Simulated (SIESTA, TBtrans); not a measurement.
# Transport through 1,5-pentanedithiolate between adatoms on two Cu(111) faces, 3 x 3 cell

A study of how the conductance of 1,5-pentanedithiolate between adatoms on two Cu(111) faces, 3 x 3 cell changes with the level of theory. The current runs along the third cell vector; the first and last atoms are layers of the leads.

Program: SIESTA 5.4.2 and TBtrans 5.4.2. Level of theory: PBE, numerical atomic orbitals (DZP), PseudoDojo norm-conserving files converted to PSML; other levels are named step by step, in the first sound run; inputs show where later runs differ. Results are calculated unless marked as measured.

In doubt: a PseudoDojo file used here is known to give poor structures and forces, which bears on pressures, cells, forces and phonons.

### Step 1. Starting point

The cell holds 91 atoms: 74 Cu, 2 S, 10 H and 5 C. Its edges and angles: a = 7.722 Å, b = 7.722 Å, c = 28.622 Å, α = 90.0°, β = 90.0°, γ = 60.0°. Regions: left electrode layer, 27 atoms (27 Cu); scattering region, 37 atoms (20 Cu, 2 S, 10 H and 5 C); right electrode layer, 27 atoms (27 Cu). The structure's axis is c.

### Step 2. The electrode

First the electrode alone: a periodic run of one principal layer, saved for the self-energies. Its Fermi level is the reference for all that follows.

The input, ELEC.fdf:

```
SystemLabel ELEC
NumberOfAtoms 27
NumberOfSpecies 4
%block ChemicalSpeciesLabel
  1 29 Cu
  2 16 S
  3 1 H
  4 6 C
%endblock ChemicalSpeciesLabel
LatticeConstant 1.0 Ang
%block LatticeVectors
  7.721606 0.000000 0.000000
  3.860803 6.687107 0.000000
  0.000000 0.000000 6.304665
%endblock LatticeVectors
AtomicCoordinatesFormat Ang
%block AtomicCoordinatesAndAtomicSpecies
  0.000000 0.000000 1.050777 1
  1.286934 2.229036 1.050777 1
  2.573869 4.458071 1.050777 1
  2.573869 0.000000 1.050777 1
  3.860803 2.229036 1.050777 1
  5.147737 4.458071 1.050777 1
  5.147737 0.000000 1.050777 1
  6.434672 2.229036 1.050777 1
  7.721606 4.458071 1.050777 1
  1.286934 0.743012 3.152332 1
  2.573869 2.972048 3.152332 1
  3.860803 5.201083 3.152332 1
  3.860803 0.743012 3.152332 1
  5.147737 2.972048 3.152332 1
  6.434672 5.201083 3.152332 1
  6.434672 0.743012 3.152332 1
  7.721606 2.972048 3.152332 1
  9.008540 5.201083 3.152332 1
  2.573869 1.486024 5.253887 1
  3.860803 3.715059 5.253887 1
  5.147737 5.944095 5.253887 1
  5.147737 1.486024 5.253887 1
  6.434672 3.715059 5.253887 1
  7.721606 5.944095 5.253887 1
  7.721606 1.486024 5.253887 1
  9.008540 3.715059 5.253887 1
  10.295475 5.944095 5.253887 1
%endblock AtomicCoordinatesAndAtomicSpecies
XC.Functional GGA
XC.Authors PBE
PAO.BasisSize DZP
PAO.EnergyShift 0.01 Ry
PAO.SplitNorm 0.15
Mesh.Cutoff 300 Ry
ElectronicTemperature 300 K
Spin non-polarized
MaxSCFIterations 200
SCF.MustConverge true
SCF.DM.Tolerance 0.0001
SCF.H.Tolerance 0.001 eV
SCF.Mixer.Method Pulay
SCF.Mixer.Weight 0.05
SCF.Mixer.History 10
WriteMullikenPop 1
%block kgrid.MonkhorstPack
  4 0 0 0.0
  0 4 0 0.0
  0 0 16 0.0
%endblock kgrid.MonkhorstPack
Diag.ParallelOverK true
TS.HS.Save true
TS.DE.Save true
```

The run is started by

```console
> OMP_NUM_THREADS=1 mpirun -n 4 siesta ELEC.fdf > dzp.lead.out
```

Log:

```text
[set-up: chosen lines alone; mixer, timer, moment and ruler lines and repeats of a warning are left out throughout]
                           *  WELCOME TO SIESTA  *
reinit: Reading from file ELEC.fdf
reinit: System Label: ELEC
Semicore shell(s) with  8 electrons included in the valence for Cu
%block PAO.Basis                 # Define Basis set
# WARNING: This information might be incomplete!
Cu                    5                    # Species label, number of l-shells
 n=3   0   1                         # n, l, Nzeta
   2.152
   1.000
 n=4   0   2                         # n, l, Nzeta
   6.292      4.520
   1.000      1.000
 n=3   1   1                         # n, l, Nzeta
   2.384
   1.000
 n=4   1   1                         # n, l, Nzeta
   6.292
   1.000
 n=3   2   2                         # n, l, Nzeta
   4.057      2.474
   1.000      1.000
S                     2                    # Species label, number of l-shells
 n=3   0   2                         # n, l, Nzeta
   4.449      3.085
   1.000      1.000
 n=3   1   2 P   1                   # n, l, Nzeta, Polarization, NzetaPol
   5.501      3.851
   1.000      1.000
H                     1                    # Species label, number of l-shells
 n=1   0   2 P   1                   # n, l, Nzeta, Polarization, NzetaPol
   5.233      3.529
   1.000      1.000
C                     2                    # Species label, number of l-shells
 n=2   0   2                         # n, l, Nzeta
   4.484      3.048
   1.000      1.000
 n=2   1   2 P   1                   # n, l, Nzeta, Polarization, NzetaPol
   5.436      3.692
   1.000      1.000
%endblock PAO.Basis
siesta: System type = bulk
initatomlists: Number of atoms, orbitals, and projectors:     27   513   486
redata: Spin configuration                          = none
redata: Mesh Cutoff                                 =   300.0000 Ry
redata: Max. number of SCF Iter                     =      200
Total number of electrons:   513.000000
siesta: k-grid: Number of k-points = 140
Attempting to read DM from file... Failed...
InitMesh: MESH = 72 x 72 x 72 = 373248
InitMesh: Mesh cutoff (required, used) =   300.000   320.398 Ry
[...]
iscf     Eharris(eV)        E_KS(eV)     FreeEng(eV)     dDmax    Ef(eV) dHmax(eV)
   scf:    1  -138097.596941  -138900.557058  -138900.611467  1.852596  3.743502 26.734307
   scf:    2  -139117.414336  -139012.475508  -139012.527224  0.359221  2.909477 22.424746
   scf:    3  -139348.204250  -139274.915076  -139274.934404  1.246425 -0.859906  0.224194
   scf:    4  -139275.069555  -139275.024832  -139275.043265  0.023327 -0.825812  0.265078
   scf:    5  -139274.941734  -139275.000811  -139275.018531  0.070720 -0.988220  0.272643
   scf:    6  -139275.061030  -139275.047313  -139275.065301  0.022509 -0.998313  0.023068
   scf:    7  -139275.047722  -139275.047519  -139275.065457  0.005842 -1.021365  0.006339
mix: Pulay -- inversion failed, > SVD [rank/size] 4 / 6
   scf:    8  -139275.047542  -139275.047533  -139275.065466  0.000221 -1.021100  0.002959
   scf:    9  -139275.047533  -139275.047533  -139275.065466  0.000015 -1.020969  0.002569
   scf:   10  -139275.047533  -139275.047533  -139275.065466  0.000028 -1.020854  0.002391
   scf:   11  -139275.047533  -139275.047533  -139275.065467  0.000028 -1.020746  0.002237
   scf:   12  -139275.047530  -139275.047531  -139275.065468  0.000388 -1.019161  0.000263
   scf:   13  -139275.047531  -139275.047531  -139275.065468  0.000005 -1.019156  0.000182
SCF Convergence by DM+H criterion
max |DM_out - DM_in|         :     0.0000047698
max |H_out - H_in|      (eV) :     0.0001822325
SCF cycle converged after 13 iterations
[...]
siesta: E_KS(eV) =          -139275.0475
[...]
Max    0.000018    constrained
[...]
siesta: Final energy (eV):
siesta:  Band Struct. =  -18849.637767
siesta:       Kinetic =   63857.621422
siesta:       Hartree =   41863.535771
siesta:         Edftu =       0.000000
siesta:       Eso     =       0.000000
siesta:    Ext. field =       0.000000
siesta:         Exch. =  -16262.166530
siesta:         Corr. =    -862.447246
siesta:     Bulk bias =       0.000000
siesta:   Exch.-corr. =  -17124.613776
siesta:  Ion-electron = -148726.445935
siesta:       Ion-ion =  -79145.145013
siesta:       Ekinion =       0.000000
siesta: D3 dispersion =       0.000000
siesta:         Total = -139275.047531
siesta:         Fermi =      -1.019156
[...]
WARNING: BASIS_ENTHALPY and BASIS_HARRIS_ENTHALPY files are deprecated. They will be removed in future releases.
[...]
Mulliken Atomic Populations:
Atom #   charge [q] valence [e]  Species
     1    -0.000000   19.000000  Cu
     2    -0.000000   19.000000  Cu
     3    -0.000000   19.000000  Cu
     4     0.000000   19.000000  Cu
     5     0.000000   19.000000  Cu
     6    -0.000000   19.000000  Cu
     7     0.000000   19.000000  Cu
     8    -0.000000   19.000000  Cu
     9    -0.000000   19.000000  Cu
    10     0.000000   19.000000  Cu
    11    -0.000000   19.000000  Cu
    12    -0.000000   19.000000  Cu
    13     0.000000   19.000000  Cu
    14    -0.000000   19.000000  Cu
    15    -0.000000   19.000000  Cu
    16     0.000000   19.000000  Cu
    17     0.000000   19.000000  Cu
    18    -0.000000   19.000000  Cu
    19    -0.000000   19.000000  Cu
    20     0.000000   19.000000  Cu
    21     0.000000   19.000000  Cu
    22    -0.000000   19.000000  Cu
    23    -0.000000   19.000000  Cu
    24     0.000000   19.000000  Cu
    25    -0.000000   19.000000  Cu
    26    -0.000000   19.000000  Cu
    27     0.000000   19.000000  Cu
--------------------
 Total     0.000000
[...]
Job completed
Job completed
```

It took 4.7 min on 4 MPI ranks of Arm Neoverse V1, shared host; peak memory 1.1 GiB.

Numbers from this step:

```yaml
free_energy: -139275.0655 eV
fermi_energy: -1.019 eV
orbitals: 513
largest_coupling_past_the_next_principal_layer: 0 eV
```

SIESTA lists orbital radii in bohr. The longest on the lead's atoms, 6.29 bohr, is 3.33 Å, so two such orbitals overlap up to 6.66 Å; the nearest atoms of layers two apart are 8.54 Å apart. The projectors of the pseudopotentials let the Hamiltonian reach a little farther than the overlap.

The open system couples each principal layer to its neighbours alone. The stored Hamiltonian has no element past the next layer.

### Step 3. Self-consistent junction, 0 V, case PBE, DZP

This step: PBE, numerical atomic orbitals (DZP), PseudoDojo norm-conserving files converted to PSML; periodic run of the junction (SIESTA 5.4.2).

The junction runs as a periodic cell, and its Hamiltonian is saved for the transmission.

The input, DEV.fdf:

```
SystemLabel DEV
NumberOfAtoms 91
NumberOfSpecies 4
%block ChemicalSpeciesLabel
  1 29 Cu
  2 16 S
  3 1 H
  4 6 C
%endblock ChemicalSpeciesLabel
LatticeConstant 1.0 Ang
%block LatticeVectors
  7.721606 0.000000 0.000000
  3.860803 6.687107 0.000000
  0.000000 0.000000 28.622241
%endblock LatticeVectors
AtomicCoordinatesFormat Ang
%block AtomicCoordinatesAndAtomicSpecies
  0.000000 0.000000 1.050777 1
  1.286934 2.229036 1.050777 1
  2.573869 4.458071 1.050777 1
  2.573869 0.000000 1.050777 1
  3.860803 2.229036 1.050777 1
  5.147737 4.458071 1.050777 1
  5.147737 0.000000 1.050777 1
  6.434672 2.229036 1.050777 1
  7.721606 4.458071 1.050777 1
  1.286934 0.743012 3.152332 1
  2.573869 2.972048 3.152332 1
  3.860803 5.201083 3.152332 1
  3.860803 0.743012 3.152332 1
  5.147737 2.972048 3.152332 1
  6.434672 5.201083 3.152332 1
  6.434672 0.743012 3.152332 1
  7.721606 2.972048 3.152332 1
  9.008540 5.201083 3.152332 1
  2.573869 1.486024 5.253887 1
  3.860803 3.715059 5.253887 1
  5.147737 5.944095 5.253887 1
  5.147737 1.486024 5.253887 1
  6.434672 3.715059 5.253887 1
  7.721606 5.944095 5.253887 1
  7.721606 1.486024 5.253887 1
  9.008540 3.715059 5.253887 1
  10.295475 5.944095 5.253887 1
  3.860803 2.229036 7.145287 1
  5.585694 1.107846 8.195811 2
  6.588846 2.717196 9.664217 3
[... 55 atom lines left out ...]
  5.147737 1.486024 27.571464 1
  6.434672 3.715059 27.571464 1
  7.721606 5.944095 27.571464 1
  7.721606 1.486024 27.571464 1
  9.008540 3.715059 27.571464 1
  10.295475 5.944095 27.571464 1
%endblock AtomicCoordinatesAndAtomicSpecies
XC.Functional GGA
XC.Authors PBE
PAO.BasisSize DZP
PAO.EnergyShift 0.01 Ry
PAO.SplitNorm 0.15
Mesh.Cutoff 300 Ry
ElectronicTemperature 300 K
Spin non-polarized
MaxSCFIterations 200
SCF.MustConverge true
SCF.DM.Tolerance 0.0001
SCF.H.Tolerance 0.001 eV
SCF.Mixer.Method Pulay
SCF.Mixer.Weight 0.05
SCF.Mixer.History 10
WriteMullikenPop 1
%block kgrid.MonkhorstPack
  4 0 0 0.0
  0 4 0 0.0
  0 0 2 0.0
%endblock kgrid.MonkhorstPack
%block TS.Elecs
  Left
  Right
%endblock TS.Elecs
%block TS.Elec.Left
  HS ELEC.TSHS
  chemical-potential Left
  semi-inf-direction -A3
  electrode-position 1
  bulk false
  Eta 0.0001 eV
  Out-of-core true
  tbt.Out-of-core false
%endblock TS.Elec.Left
%block TS.Elec.Right
  HS ELEC.TSHS
  chemical-potential Right
  semi-inf-direction +A3
  electrode-position end -1
  bulk false
  Eta 0.0001 eV
  Out-of-core true
  tbt.Out-of-core false
%endblock TS.Elec.Right
%block TS.ChemPots
  Left
  Right
%endblock TS.ChemPots
%block TS.ChemPot.Left
  mu V/2
  contour.eq
    begin
      C-Left
      T-Left
    end
%endblock TS.ChemPot.Left
%block TS.Contour.C-Left
  part circle
  from -130.0 eV + V/2 to -10 kT + V/2
  points 40
  method g-legendre
%endblock TS.Contour.C-Left
%block TS.Contour.T-Left
  part tail
  from prev to inf
  points 10
  method g-fermi
%endblock TS.Contour.T-Left
%block TS.ChemPot.Right
  mu -V/2
  contour.eq
    begin
      C-Right
      T-Right
    end
%endblock TS.ChemPot.Right
%block TS.Contour.C-Right
  part circle
  from -130.0 eV - V/2 to -10 kT - V/2
  points 40
  method g-legendre
%endblock TS.Contour.C-Right
%block TS.Contour.T-Right
  part tail
  from prev to inf
  points 10
  method g-fermi
%endblock TS.Contour.T-Right
TS.Elecs.Neglect.Principal true
TS.Contours.Eq.Pole 2.5 eV
%block TS.Contours.nEq
  neq
%endblock TS.Contours.nEq
%block TS.Contour.nEq.neq
  part line
  from -|V|/2 - 5 kT to |V|/2 + 5 kT
  delta 0.02 eV
  method mid-rule
%endblock TS.Contour.nEq.neq
SaveElectrostaticPotential true
DM.UseSaveDM true
SolutionMethod diagon
TS.HS.Save true
```

The run is started by

```console
> OMP_NUM_THREADS=1 mpirun -n 4 siesta DEV.fdf > dzp.scf0.out
```

Log:

```text
[set-up: chosen lines alone; mixer, timer, moment and ruler lines and repeats of a warning are left out throughout]
                           *  WELCOME TO SIESTA  *
reinit: Reading from file DEV.fdf
reinit: System Label: DEV
Semicore shell(s) with  8 electrons included in the valence for Cu
# WARNING: This information might be incomplete!
siesta: System type = bulk
initatomlists: Number of atoms, orbitals, and projectors:     91  1547  1458
redata: Spin configuration                          = none
redata: Mesh Cutoff                                 =   300.0000 Ry
redata: Max. number of SCF Iter                     =      200
Total number of electrons:  1448.000000
siesta: k-grid: Number of k-points = 23
Attempting to read DM from file... Failed...
InitMesh: MESH = 72 x 72 x 300 = 1555200
InitMesh: Mesh cutoff (required, used) =   300.000   303.625 Ry
[...]
iscf     Eharris(eV)        E_KS(eV)     FreeEng(eV)     dDmax    Ef(eV) dHmax(eV)
   scf:    1  -353749.630907  -373513.291414  -373513.817960  5.563621  3.266313335.621569
   scf:    2  -185124.500347  -327413.418251  -327413.610940  6.440549  0.504580744.193057
   scf:    3  -360625.352930  -380707.454709  -380707.693655  5.379188 -0.043110175.025696
   scf:    4  -381791.816050  -382649.646077  -382649.741015  0.318375 -0.843465 48.392261
   scf:    5  -382461.687899  -382720.542868  -382720.667985  0.173588 -1.188548 59.562668
   scf:    6  -383014.682177  -382957.593265  -382957.674262  0.114409 -1.330148 19.289915
   scf:    7  -383244.022034  -383185.670116  -383185.721962  0.549192 -2.248119 21.644316
   scf:    8  -383311.938052  -383262.376910  -383262.431747  0.273621 -2.520326 11.436012
   scf:    9  -383283.537832  -383279.897273  -383279.957792  0.094014 -2.532362  3.256460
   scf:   10  -383269.423007  -383277.146756  -383277.221324  0.048948 -2.408802  6.286872
   scf:   11  -383282.303034  -383280.317796  -383280.388012  0.014079 -2.399377  2.935721
   scf:   12  -383279.439315  -383280.888069  -383280.952416  0.011141 -2.405615  1.478060
   scf:   13  -383281.104451  -383281.231750  -383281.299110  0.016571 -2.338484  1.077345
   scf:   14  -383281.228142  -383281.234464  -383281.302325  0.002520 -2.330843  0.880769
   scf:   15  -383281.317127  -383281.300293  -383281.368402  0.006789 -2.313499  0.171950
   scf:   16  -383281.287051  -383281.299861  -383281.367454  0.005928 -2.312477  0.244667
   scf:   17  -383281.316404  -383281.309761  -383281.377416  0.005177 -2.305179  0.143054
   scf:   18  -383281.293738  -383281.308567  -383281.376357  0.004162 -2.303581  0.258544
   scf:   19  -383281.314279  -383281.314498  -383281.382072  0.002341 -2.304725  0.078792
   scf:   20  -383281.314522  -383281.314635  -383281.382208  0.000777 -2.305676  0.055901
   scf:   21  -383281.315368  -383281.315093  -383281.382702  0.001573 -2.307087  0.012738
   scf:   22  -383281.315387  -383281.315253  -383281.382868  0.001612 -2.308381  0.005256
   scf:   23  -383281.315300  -383281.315277  -383281.382890  0.000475 -2.309027  0.005168
   scf:   24  -383281.315301  -383281.315292  -383281.382916  0.000707 -2.310003  0.004222
   scf:   25  -383281.315297  -383281.315295  -383281.382918  0.000134 -2.310183  0.003564
   scf:   26  -383281.315312  -383281.315304  -383281.382921  0.000282 -2.310497  0.002319
   scf:   27  -383281.315308  -383281.315306  -383281.382922  0.000128 -2.310685  0.001782
   scf:   28  -383281.315308  -383281.315307  -383281.382923  0.000032 -2.310804  0.001473
   scf:   29  -383281.315309  -383281.315308  -383281.382924  0.000085 -2.310962  0.000780
SCF Convergence by DM+H criterion
max |DM_out - DM_in|         :     0.0000847723
max |H_out - H_in|      (eV) :     0.0007801688
SCF cycle converged after 29 iterations
[...]
siesta: E_KS(eV) =          -383281.3153
[...]
Max    1.609222    constrained
[...]
[... cut ...]
[...]
siesta: Final energy (eV):
siesta:  Band Struct. =  -53784.385133
siesta:       Kinetic =  176018.236607
siesta:       Hartree = 1282567.054888
siesta:         Edftu =       0.000000
siesta:       Eso     =       0.000000
siesta:    Ext. field =       0.000000
siesta:         Exch. =  -45086.203326
siesta:         Corr. =   -2405.004179
siesta:     Bulk bias =       0.000000
siesta:   Exch.-corr. =  -47491.207505
siesta:  Ion-electron =-2745802.285905
siesta:       Ion-ion =  951426.886607
siesta:       Ekinion =       0.000000
siesta: D3 dispersion =       0.000000
siesta:         Total = -383281.315308
siesta:         Fermi =      -2.310962
[...]
WARNING: BASIS_ENTHALPY and BASIS_HARRIS_ENTHALPY files are deprecated. They will be removed in future releases.
[...]
dhscf: Vacuum level (max, mean) =    2.172411    1.659175 eV
[...]
Job completed
Job completed
```

Wall time 54 min (4 MPI ranks); peak memory 1.7 GiB.

This step gave:

- free energy: -383281.3829 eV
- Fermi energy: -2.311 eV
- orbitals: 1547

This run is periodic; the leads' self-energies come in only at the next step. The largest force on an atom between the electrode layers is 1.8 eV/Å, so this geometry lies well off its minimum at this level.

(Continued in part 2 of 2.)

[Logs are printed without paths, hosts, clocks, repeated set-up lines and the standing remarks that a program may print on its own settings, such as how far it seeks lower states.]

[Hosts, paths, dates, database ids (printed as entryN), source tags and the programs' standing remarks are cut or masked in the printed files.]

[The hand estimate by Mott's formula is printed only where it lies within 25 % of the full integral.]
